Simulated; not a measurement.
## What VInS3 (model cell, started as cubic perovskite with V in the octahedra) distorts into

Aim: this structure of VInS3 (model cell, started as cubic perovskite with V in the octahedra) is to be tested for unstable modes, and one is followed downhill.

Main program and level: unnamed code; DFT PBEsol, scalar-relativistic, plane waves, PAW; PAW set soft_1.

The structure was built from a prototype and need not be the compound's stable phase.

### 1. Set-up

The structure is cubic, space group Pm-3m (No. 221). Conventional cell: a = 4.579 Å, b = 4.579 Å, c = 4.579 Å, α = 90.00°, β = 90.00°, γ = 90.00°. Nearest to In lie 12 S at 3.24 Å. Nearest to V lie 6 S at 2.29 Å. Nearest to S lie 2 V at 2.29 Å and 4 In at 3.24 Å. Farther neighbours and most contacts between anions are not listed.

### 2. The dispersion

The cell comes from relaxations at this level that are not shown. Stability and thermal properties need the whole zone. Linear response on a 4×4×4 q mesh gives force constants as far as a supercell of that size would.

Contents of input.yaml:

```yaml
crystal:
  lattice:
    - [4.5791567302, 0.0, 0.0]
    - [0.0, 4.5791567302, 0.0]
    - [0.0, 0.0, 4.5791567302]
  atoms:
    - { symbol: In, position: [0.0, 0.0, 0.0] }
    - { symbol: V, position: [0.5, 0.5, 0.5] }
    - { symbol: S, position: [0.5, 0.5, 0.0] }
    - { symbol: S, position: [0.5, 0.0, 0.5] }
    - { symbol: S, position: [0.0, 0.5, 0.5] }
kpoints:
  mp_grid: { grid: [8, 8, 8] }
hamiltonian:
  xc: pbesol
  pseudopotentials: { kind: paw, paw: { folder: soft_1 }, xc_functional: pbe }
scf:
  occupations: { method: methfessel_paxton, width: 0.2 }
output:
  eigenvalues: true
phonons:
  method: dfpt
  qmesh: [4, 4, 4]
  temperatures: { t_max: 1000, t_step: 50 }
  qpath:
    path:
      - [[0.0, 0.0, 0.0], [0.0, 0.5, 0.0], [0.5, 0.5, 0.0], [0.0, 0.0, 0.0], [0.5, 0.5, 0.5], [0.0, 0.5, 0.0]]
      - [[0.5, 0.5, 0.5], [0.5, 0.5, 0.0]]
    npoints: 10
```

Run with:

```bash
> dft run input.yaml --threads 4 --pin off --max-ram 16384MiB --backend cpu --events-out ev --progress --plain --runs-dir out
```

Numbers of over 12 decimals in the logs are rounded to 6 here.

The log of the run:

```text
Engine: dft, aarch64-unknown-linux-gnu
Pseudopotentials: kind: paw
Pseudopotential: In, paw, valence charge 13, recommended cutoff 420 eV (normal), soft_1/In.paw
Pseudopotential: V, paw, valence charge 13, recommended cutoff 420 eV (normal), soft_1/V.paw
Pseudopotential: S, paw, valence charge 6, recommended cutoff 420 eV (normal), soft_1/S.paw
Functional definition: PBEsol
  exchange = pbesol_x
  correlation = pbesol_c
Crystal: 5 atoms, lattice volume = 96.019 Å³
Basis set: ecut = 420 eV, 1863 PW (Γ), exchange–correlation on 64×64×64 points (8 copies of the dense FFT grid, shifted against one another)
Bands: 27, of which v1, the nominal top of the filled ones, is band 22 counted from 1 (21 counted from 0)
Symmetry: 48 space group operations
k-points: 35 of 512
Non-local potential: In, projectors of the file, l = 0: 2, l = 1: 2, l = 2: 2, l = 3: 1
Non-local potential: V, projectors of the file, l = 0: 3, l = 1: 2, l = 2: 3, l = 3: 1
Non-local potential: S, projectors of the file, l = 0: 2, l = 1: 2, l = 2: 1
PAW form: soft (Blöchl's): semilocal exchange-correlation on the pseudo side does not see the compensation charge
PAW frozen core: In, regenerated for the run's functional, and the local potential with it (the file was generated under x = pbe(κ = 0.804, μ = 0.219515), c = pbe(β = 0.066725))
PAW frozen core: V, regenerated for the run's functional, and the local potential with it (the file was generated under x = pbe(κ = 0.804, μ = 0.219515), c = pbe(β = 0.066725))
PAW frozen core: S, regenerated for the run's functional, and the local potential with it (the file was generated under x = pbe(κ = 0.804, μ = 0.219515), c = pbe(β = 0.066725))
PAW one-centre angular grid: In, 590 points (default); XC on 64 Gauss nodes
PAW one-centre angular grid: V, 590 points (default); XC on 64 Gauss nodes
PAW one-centre angular grid: S, 110 points (default); XC on 64 Gauss nodes
Initial density: superposition of atomic densities (chi_scale 0.1, normalization cell, long waves kept (reshape's long-wave potential 0.00 eV rms))
Initial wavefunctions: pseudopotential atomic-orbital guess
Functional: x = pbesol(κ = 0.804, μ = 0.123457), c = pbesol(β = 0.046)
SCF iter   1: F=—  HF=-11068.973042 eV  |F-HF|=—  |Δ(HF+E_count)|=         —  Δρ=1.11e-1  dr2=2.20e1  ethr=3.10e-3  ⟨swp⟩=7.8  Hψ=10026  notcnv=0  defer=2
automatic band count: the SCF goes on with 32 bands, as 27 were too few: the levels above may hold too much charge
preconditioner: auto → Kerker (q_TF=auto, 2.396 Å⁻¹)  [metal: Δε(μ)=0.013 eV  Ē_g=11.199 eV  σ=0.200 eV  W_gap=0.05  n_scr=26 (ndim 8)  ℏωp=22.7 eV  f_vac=0.000  D(μ)=5.23/eV (n_scr^D=56)]
SCF iter   2: F=—  HF=-11067.981142 eV  |F-HF|=—  |Δ(HF+E_count)|=   9.92e-1  S|Δr|=    0.00e0  Δρ=5.73e-2  dr2=6.55e0  ethr=3.10e-3  ⟨swp⟩=2.0  Hψ=1505  notcnv=0  defer=27
SCF iter   3: F=—  HF=-11067.479265 eV  |F-HF|=—  |Δ(HF+E_count)|=   5.02e-1  S|Δr|=    0.00e0  Δρ=1.06e-2  dr2=2.31e-1  ethr=3.10e-3  ⟨swp⟩=2.1  Hψ=1394  notcnv=0  defer=25
SCF iter   4: F=—  HF=-11067.465297 eV  |F-HF|=—  |Δ(HF+E_count)|=   1.40e-2  S|Δr|=    0.00e0  Δρ=3.11e-3  dr2=9.35e-3  ethr=5.26e-4  ⟨swp⟩=1.1  Hψ=1395  notcnv=0  defer=63
SCF iter   5: F=—  HF=-11067.464607 eV  |F-HF|=—  |Δ(HF+E_count)|=   6.90e-4  S|Δr|=    0.00e0  Δρ=9.83e-4  dr2=1.22e-3  ethr=2.12e-5  ⟨swp⟩=1.6  Hψ=1133  notcnv=0  defer=63
SCF iter   6: F=—  HF=-11067.464524 eV  |F-HF|=—  |Δ(HF+E_count)|=   8.25e-5  S|Δr|=    0.00e0  Δρ=4.27e-4  dr2=2.21e-4  ethr=2.78e-6  ⟨swp⟩=2.1  Hψ=1420  notcnv=0  defer=63
SCF iter   7: F=—  HF=-11067.464506 eV  |F-HF|=—  |Δ(HF+E_count)|=   1.83e-5  S|Δr|=    0.00e0  Δρ=1.01e-4  dr2=1.17e-5  ethr=5.03e-7  ⟨swp⟩=1.9  Hψ=1226  notcnv=0  defer=63
SCF iter   8: F=—  HF=-11067.464497 eV  |F-HF|=—  |Δ(HF+E_count)|=   8.60e-6  S|Δr|=    0.00e0  Δρ=2.59e-5  dr2=9.69e-7  ethr=2.65e-8  ⟨swp⟩=2.1  Hψ=1599  notcnv=0  defer=63
SCF iter   9: F=—  HF=-11067.464503 eV  |F-HF|=—  |Δ(HF+E_count)|=   5.96e-6  S|Δr|=    0.00e0  Δρ=3.63e-6  dr2=1.60e-8  ethr=2.20e-9  ⟨swp⟩=1.6  Hψ=1149  notcnv=0  defer=63
SCF iter  10: F=—  HF=-11067.464503 eV  |F-HF|=—  |Δ(HF+E_count)|=   1.41e-9  S|Δr|=    0.00e0  Δρ=7.27e-7  dr2=9.19e-10  ethr=3.63e-11  ⟨swp⟩=2.3  Hψ=1604  notcnv=0  defer=63
[...]
SCF 1 converged in 12 iterations: F = -11067.464503 eV  dr2 = 1.46e-12
  greatest PAW one-centre occupation: 1.000 electrons in one spin orbital (limit 2), on the V atom at site 1 (counted from 0), in its partial waves of l = 0
Initial density: read from a saved state, or passed on in memory by an earlier SCF of this step, an earlier step, the calling program or the single point that the run made first
[...]
SCF iter   1: F=—  HF=-11067.464505 eV  |F-HF|=—  |Δ(HF+E_count)|=         —  Δρ=3.65e-6  dr2=2.31e-8  ethr=1.82e-6  ⟨swp⟩=3.2  Hψ=6850  notcnv=0
eigensolver tolerance schedule: the retry pair's looser diagonalisation over-reported the residual by 34557.02 of it (diagonalisation noise at an unbounded share of the residual, at the tolerance the schedule requests for it); recorded, not acted on — ethr = c·dr2/N_el stays at c = 1.0e-1
preconditioner: auto → Kerker (q_TF=auto, 2.396 Å⁻¹)  [metal: Δε(μ)=0.009 eV  Ē_g=9.034 eV  σ=0.200 eV  W_gap=0.04  n_scr=26 (ndim 8)  ℏωp=22.7 eV  f_vac=0.000  D(μ)=4.95/eV (n_scr^D=32)]
SCF iter   2: F=—  HF=-11067.464503 eV  |F-HF|=—  |Δ(HF+E_count)|=   1.32e-6  S|Δr|=    0.00e0  Δρ=2.02e-6  dr2=6.39e-9  ethr=5.26e-11  ⟨swp⟩=4.0  Hψ=2596  notcnv=0
SCF iter   3: F=—  HF=-11067.464503 eV  |F-HF|=—  |Δ(HF+E_count)|=  2.53e-10  S|Δr|=    0.00e0  Δρ=1.27e-6  dr2=2.64e-9  ethr=1.45e-11  ⟨swp⟩=1.0  Hψ=945  notcnv=0
SCF iter   4: F=—  HF=-11067.464503 eV  |F-HF|=—  |Δ(HF+E_count)|=  1.46e-10  S|Δr|=    0.00e0  Δρ=6.27e-7  dr2=6.71e-10  ethr=6.00e-12  ⟨swp⟩=1.0  Hψ=946  notcnv=0
SCF iter   5: F=—  HF=-11067.464503 eV  |F-HF|=—  |Δ(HF+E_count)|=  1.46e-11  S|Δr|=    0.00e0  Δρ=5.37e-7  dr2=4.95e-10  ethr=1.52e-12  ⟨swp⟩=1.1  Hψ=947  notcnv=0
SCF iter   6: F=—  HF=-11067.464503 eV  |F-HF|=—  |Δ(HF+E_count)|=  2.91e-11  S|Δr|=    0.00e0  Δρ=2.37e-7  dr2=1.01e-10  ethr=1.13e-12  ⟨swp⟩=1.0  Hψ=945  notcnv=0
SCF iter   7: F=—  HF=-11067.464503 eV  |F-HF|=—  |Δ(HF+E_count)|=  5.46e-12  S|Δr|=    0.00e0  Δρ=9.42e-8  dr2=1.66e-11  ethr=1.00e-12  ⟨swp⟩=1.0  Hψ=945  notcnv=0
SCF iter   8: F=—  HF=-11067.464503 eV  |F-HF|=—  |Δ(HF+E_count)|=  1.82e-12  S|Δr|=    0.00e0  Δρ=2.18e-7  dr2=8.21e-11  ethr=1.00e-12  ⟨swp⟩=2.2  Hψ=1648  notcnv=0  recentre
[...]
WARN: eigensolver did not converge in 5 slots of this pass, the one above among them; of largest residual over every band (k=4): 1 band(s) unlocked (lowest unlocked band 31, counted from 0; max residual 1.42e-5 eV among the unlocked bands, 1.42e-5 eV over every band); of lowest unlocked band (k=4): band 31
NSCF: frozen V_eff on 125 k-points
DFPT response loops at q = (0, 0, 0) (fractional): preconditioner auto → Kerker (q_TF=auto, 2.396 Å⁻¹) (partly filled bands, converged f_vac=0.000); β = 1.00, the filter's whole step (`scf.mixing.beta` (0.50) is not read by the response loops under this deck's `scf.mixing.preconditioner`; to damp them name `kerker` or `kerker_dos`, under which they read `scf.mixing.beta`, and type it under 1.00, their step now; both keys bind the ground state too); Broyden in place of MSR1
NSCF: frozen V_eff on 400 k-points
DFPT response loops at q = (0, 0, 0.25) (fractional): mixed as the last ones told, above
NSCF: frozen V_eff on 250 k-points
DFPT response loops at q = (0, 0, -0.5) (fractional): mixed as the last ones told, above
NSCF: frozen V_eff on 640 k-points
DFPT response loops at q = (0, 0.25, 0.25) (fractional): mixed as the last ones told, above
NSCF: frozen V_eff on 400 k-points
DFPT response loops at q = (0, 0.25, -0.5) (fractional): mixed as the last ones told, above
NSCF: frozen V_eff on 250 k-points
DFPT response loops at q = (0, -0.5, -0.5) (fractional): mixed as the last ones told, above
NSCF: frozen V_eff on 1024 k-points
DFPT response loops at q = (0.25, 0.25, 0.25) (fractional): mixed as the last ones told, above
NSCF: frozen V_eff on 640 k-points
DFPT response loops at q = (0.25, 0.25, -0.5) (fractional): mixed as the last ones told, above
NSCF: frozen V_eff on 400 k-points
DFPT response loops at q = (0.25, -0.5, -0.5) (fractional): mixed as the last ones told, above
NSCF: frozen V_eff on 250 k-points
DFPT response loops at q = (-0.5, -0.5, -0.5) (fractional): mixed as the last ones told, above
SCF converged after 12 iterations
Stability not checked: this state was not tested for a lower state beside it, because cold or Methfessel-Paxton smearing, or corrected tetrahedra, fill the levels in a way that the test cannot read (fill_not_monotonic; see scf.lower_state_search)
Free energy (F): -11067.464503 eV
Harris-Foulkes:  -11067.464503 eV  (|F-HF|=3.64e-12)
Internal energy: -11067.445656 eV  (E = F + TS)
E sigma→0 (E₀):  -11067.459791 eV
Entropy (-TS):   -0.018847 eV (-3.769 meV/atom)
Fermi energy:    8.750439 eV
--- Per-component energies (eV) ---
  E_band       = -249.840573
  E_kinetic    = 827.299031
  E_local      = -2936.281243  (includes V_loc(G=0)·N_el)
  E_nonlocal   = 514.295107
  E_hartree    = 1168.867736
  E_xc         = -520.904225
  E_vxc        = -483.332872  (∫ρ·V_xc dr)
  E_paw        = -7008.401448  (= ΣΔE_a)
  E_vpaw       = -509.557141  (= ΣTr[D̂ρ^β])
  E_aug_tail   = 0.001108  (compensation charges beyond the density's cutoff)
  E_ewald      = -3112.893153
  E_core_change = 0.571431  (= ΣΔE_core)
  E_smearing   = -0.018847  (= −TS)
  E_closure    = -0.000000  (closes the sum)
  Σ components = -11067.464503   (vs F -11067.464503, Δ=0.00e0)
--- Band table (eV; the first three rows and the last of 35) ---
  k-point 0: bands = [... 18 lower, 7.4046, 7.8562, 7.8562, 7.8562, 8.1432, 8.1432, 8.1432, 9.3319, ... 6 higher]
  k-point 1: bands = [... 18 lower, 7.3028, 7.7559, 7.8610, 7.8936, 7.8936, 8.6144, 8.6144, 9.3387, ... 6 higher]
  k-point 2: bands = [... 18 lower, 7.0781, 7.8728, 7.9704, 7.9704, 7.9916, 9.2363, 9.2363, 9.3514, ... 6 higher]
  k-point 34: bands = [... 18 lower, 5.2562, 9.0711, 9.0711, 9.0711, 9.6338, 9.6338, 9.6338, 14.2089, ... 6 higher]
--- Phonons (Γ-DFPT): 4 representative perturbations + reference (Σ response iterations 12) ---
  ASR residual: 1.442e-5 → 0.000e0 eV/Å²; symmetrization residual: 8.138e-6 eV/Å²
  ASR residual per site (eV/Å²): 1.44e-5 1.13e-5 8.32e-6 8.32e-6 8.32e-6
  Γ frequencies (cm⁻¹): -76.80 -76.80 -76.80 0.00 0.00 0.00 58.48 58.48 58.48 71.36 71.36 71.36 331.87 331.87 331.87
--- Phonons (arbitrary-q DFPT): 10 irreducible q on the 4×4×4 mesh ---
  q = [0.0000, 0.0000, 0.0000] (star 1, of the zone-centre solve; hermiticity 1.61e-6, symmetrization 5.05e-12): -76.80 -76.80 -76.80 0.00 0.00 0.00 58.48 58.48 58.48 71.36 71.36 71.36 331.87 331.87 331.87
  q = [0.0000, 0.0000, 0.2500] (star 6, 9 solved perturbations in 1560 linear systems a pass and spin channel, the states on 200 of 512 k-point pairs; hermiticity 1.51e-6, symmetrization 1.29e-12): -132.35 -65.22 -65.22 18.08 18.08 22.94 32.38 32.38 42.48 88.03 88.03 94.96 321.53 321.53 343.96
  q = [0.0000, 0.0000, -0.5000] (star 3, 9 solved perturbations in 975 linear systems a pass and spin channel, the states on 125 of 512 k-point pairs; hermiticity 1.65e-6, symmetrization 5.11e-8): -68.25 -68.25 -11.96 -11.96 23.18 23.18 30.02 98.53 102.87 129.01 129.01 180.34 303.14 303.14 382.35
  q = [0.0000, 0.2500, 0.2500] (star 12, 9 solved perturbations in 2460 linear systems a pass and spin channel, the states on 320 of 512 k-point pairs; hermiticity 1.36e-6, symmetrization 1.83e-13): -125.44 -97.36 -85.28 -82.12 11.30 25.06 30.13 70.36 82.18 97.07 101.89 152.02 309.58 319.58 362.87
  q = [0.0000, 0.2500, -0.5000] (star 12, 15 solved perturbations on 200 of 512 k-point pairs; hermiticity 9.41e-7, symmetrization 2.86e-7): -109.47 -107.37 -95.86 -31.03 9.57 30.13 72.92 97.33 108.39 121.68 184.84 192.04 289.77 290.38 393.36
  q = [0.0000, -0.5000, -0.5000] (star 3, 9 solved perturbations in 975 linear systems a pass and spin channel, the states on 125 of 512 k-point pairs; hermiticity 2.07e-6, symmetrization 1.43e-7): -157.31 -108.78 -45.33 -45.33 21.40 103.45 103.45 113.56 113.56 137.72 198.17 198.17 210.19 268.32 411.42
  q = [0.2500, 0.2500, 0.2500] (star 8, 4 solved perturbations in 1376 linear systems a pass and spin channel, the states on 512 of 512 k-point pairs; hermiticity 1.15e-6, symmetrization 1.79e-12): -111.75 -111.75 -96.05 -65.06 -30.42 -30.42 90.08 103.25 103.25 148.34 148.34 156.44 318.45 318.45 385.32
  q = [0.2500, 0.2500, -0.5000] (star 12, 9 solved perturbations in 2460 linear systems a pass and spin channel, the states on 320 of 512 k-point pairs; hermiticity 8.49e-7, symmetrization 1.19e-7): -112.67 -111.12 -110.49 -57.24 -23.45 -5.20 95.39 105.28 149.23 181.43 184.15 200.21 271.58 298.87 413.50
  q = [0.2500, -0.5000, -0.5000] (star 6, 9 solved perturbations in 1560 linear systems a pass and spin channel, the states on 200 of 512 k-point pairs; hermiticity 1.40e-6, symmetrization 1.79e-7): -157.00 -118.25 -118.25 -28.14 -28.14 18.34 79.92 99.68 181.87 181.87 200.48 200.48 207.67 261.90 432.99
  q = [-0.5000, -0.5000, -0.5000] (star 1, 4 solved perturbations in 350 linear systems a pass and spin channel, the states on 125 of 512 k-point pairs; hermiticity 2.40e-6, symmetrization 2.10e-8): -170.04 -170.04 -156.45 -156.45 -156.45 14.48 14.48 14.48 193.77 193.77 193.77 206.33 206.33 206.33 447.37
  sum rule: each row above includes the acoustic sum rule's correction from the zone centre's row sums; it moved no ω² by more than (0.27 cm⁻¹)²
  mesh force constants: q→R imaginary residual 8.96e-19; ASR residual 1.442e-5 → 0.000e0 eV/Å²; symmetrization residual 3.997e-15 eV/Å²
  interpolated dispersion: 62 rows × 15 modes
  density of states and harmonic sums: on the 16×16×16 q-mesh, interpolated from the force constants of a 4×4×4 supercell (no non-analytic term)
  largest difference from the sums on the solved wave vectors: F 4.12e-2 eV, S 6.20e-5 and C_V 2.07e-5 eV/K
  zero-point energy: 0.106143 eV/cell   skipped modes (ω ≤ 0): 798, of them read as no rigid motion or as one in doubt: 795 (4.912e0 modes/cell left out, lowest -170.04 cm⁻¹)   left out of the sums: 3.28e-1 of the cell's modes: C_V's classical limit lies that fraction below 3 k_B per atom; for a crystal, a wire or a layer, F and S can be off by more, and a phonons.interpolated_qmesh denser along its periods is the remedy for the sampling
```

Elapsed: 18 min, on 4 threads of Arm Neoverse V1, shared host; peak memory 3.4 GiB; 70 min of CPU time.

This run has no spin polarisation, although V can carry a moment.

Numbers from this step:

```
volume per atom                                         : 19.20 Å³
gap on the k-mesh                                       : 0 eV
sum-rule residual before enforcement                    : 1.44e-5 eV/Å²
lowest frequency on the path                            : -170.0 cm⁻¹
point group                                             : m-3m
highest frequency on the path or at a solved wavevector : 447.5 cm⁻¹
highest optical mode at the zone centre (no LO-TO term) : 331.9 cm⁻¹
lowest optical zone-centre mode                         : -76.8 cm⁻¹
lowest mode on the q mesh (acoustic modes at Γ apart)   : -170.0 cm⁻¹
```

Frequencies (cm⁻¹) solved at each irreducible wavevector; negative means imaginary. Frequencies by wavevector, by row:

```csv
q in reciprocal lattice units,star,mode 1,mode 2,mode 3,mode 4,mode 13,mode 14,mode 15
0 0 0,1,-76.8,-76.8,-76.8,0,331.9,331.9,331.9
0 0 0.25,6,-132.3,-65.2,-65.2,18.1,321.5,321.5,344
0 0 -0.5,3,-68.2,-68.2,-12,-12,303.1,303.1,382.4
0 0.25 0.25,12,-125.4,-97.4,-85.3,-82.1,309.6,319.6,362.9
0 0.25 -0.5,12,-109.5,-107.4,-95.9,-31,289.8,290.4,393.4
0 -0.5 -0.5,3,-157.3,-108.8,-45.3,-45.3,210.2,268.3,411.4
0.25 0.25 0.25,8,-111.8,-111.8,-96,-65.1,318.4,318.4,385.3
0.25 0.25 -0.5,12,-112.7,-111.1,-110.5,-57.2,271.6,298.9,413.5
0.25 -0.5 -0.5,6,-157,-118.2,-118.2,-28.1,207.7,261.9,433
-0.5 -0.5 -0.5,1,-170,-170,-156.4,-156.4,206.3,206.3,447.4
```

Interpolated from a 4×4×4 q mesh. Phonon branches along the path, in cm⁻¹:

```csv
point,branch 1,branch 2,branch 3,branch 4,branch 12,branch 13,branch 14,branch 15
Γ,-77,-77,-77,0,71,332,332,332
halfway,-132,-65,-65,18,95,322,322,344
X,-68,-68,-12,-12,180,303,303,382
halfway,-110,-107,-96,-31,192,290,290,393
M,-157,-109,-45,-45,198,210,268,411
halfway,-125,-97,-85,-82,152,310,320,363
Γ,-77,-77,-77,0,71,332,332,332
halfway,-112,-112,-96,-65,156,318,318,385
R,-170,-170,-156,-156,206,206,206,447
halfway,-113,-111,-110,-57,200,272,299,414
X,-68,-68,-12,-12,180,303,303,382
jump to R,-170,-170,-156,-156,206,206,206,447
halfway,-157,-118,-118,-28,200,208,262,433
M,-157,-109,-45,-45,198,210,268,411
```

Symmetry leaves 10 wavevectors to solve. The lowest mode among them, the acoustic zeros apart, lies at q = (-0.5, -0.5, -0.5) and is imaginary, 170.0i cm⁻¹, so the energy falls along it.

### 3. The mode frozen in, largest atomic shift 0 Å

The mode followed lies at q = (-0.5, -0.5, -0.5) with frequency 170.0i cm⁻¹ and is 2-fold degenerate, the softest among the wavevectors solved. At small amplitude the distorted cell has space group no. 140 by a symmetry search on the positions. The undistorted cell that holds it gives the zero of energy on the same k mesh.

System of this step: VInS3 (model cell, started as cubic perovskite with V in the octahedra). The structure is cubic, space group Pm-3m (No. 221). Conventional cell: a = 4.579 Å, b = 4.579 Å, c = 4.579 Å, α = 90.00°, β = 90.00°, γ = 90.00°. Nearest to In lie 12 S at 3.24 Å. V has 6 S at 2.29 Å nearest. Nearest to S lie 2 V at 2.29 Å and 4 In at 3.24 Å. Farther neighbours and most contacts between anions are not listed.

input.yaml, the sections that differ from step 2:

```yaml
crystal:
  lattice:
    - [4.5791567302, 4.5791567302, 0.0]
    - [4.5791567302, 0.0, 4.5791567302]
    - [4.5791567302, 0.0, -4.5791567302]
  atoms:
    - { symbol: In, position: [0.0, 0.0, 0.0] }
    - { symbol: In, position: [0.0, 0.5, 0.5] }
    - { symbol: V, position: [0.5, 0.25, 0.75] }
    - { symbol: V, position: [0.5, 0.75, 0.25] }
    - { symbol: S, position: [0.5, 0.0, 0.0] }
    - { symbol: S, position: [0.5, 0.5, 0.5] }
    - { symbol: S, position: [0.0, 0.5, 0.0] }
    - { symbol: S, position: [0.0, 0.0, 0.5] }
    - { symbol: S, position: [0.5, 0.0, 0.5] }
    - { symbol: S, position: [0.5, 0.5, 0.0] }
output:
  forces: true
  stress: true
  eigenvalues: true
# kpoints, hamiltonian, scf: as in step 2
# phonons: removed
```

The log of the run:

```text
[...]
Crystal: 10 atoms, lattice volume = 192.038 Å³
Basis set: ecut = 420 eV, 3719 PW (Γ), exchange–correlation on 90×90×90 points (8 copies of the dense FFT grid, shifted against one another)
Bands: 54, of which v1, the nominal top of the filled ones, is band 44 counted from 1 (43 counted from 0)
Symmetry: 96 space group operations
[...]
k-points: 29 of 512
[...]
k-point 0: bands = [... 40 lower, 7.8300, 8.1394, 8.1394, 8.1394, 9.0711, 9.0711, 9.0711, 9.3035, ... 6 higher]
  k-point 1: bands = [... 40 lower, 7.8685, 8.2633, 8.2633, 8.4597, 8.9315, 8.9315, 8.9853, 9.5614, ... 6 higher]
  k-point 2: bands = [... 40 lower, 7.6547, 8.5692, 8.5692, 8.6548, 8.6548, 8.7557, 8.9508, 9.4600, ... 6 higher]
  k-point 28: bands = [... 40 lower, 7.8252, 7.8252, 8.5410, 8.5410, 9.3354, 9.3354, 9.8533, 9.8533, ... 6 higher]
[key lines of the parts left out:]
SCF converged after 9 iterations
Free energy (F): -22134.960907 eV
Fermi energy:    8.761085 eV
P = ⅓ Tr σ = -0.0139 GPa (-0.139 kbar)
```

Wall time 5.1 s (4 threads); peak memory 0.69 GiB; 19 s of CPU time.

This step gave:

| Quantity | Value |
| --- | --- |
| pressure | -0.01392 GPa |
| energy from the undistorted cell | 0 meV/atom |

The run ends at a pressure of -0.01 GPa.

(Part 1 of 2 ends here.)

[Logs are printed without paths, hosts, clocks, repeated set-up lines and the standing remarks that a program may print on its own settings, such as how far it seeks lower states.]

[Hosts, paths, dates, database ids (printed as entryN), source tags and the programs' standing remarks are cut or masked in the printed files.]
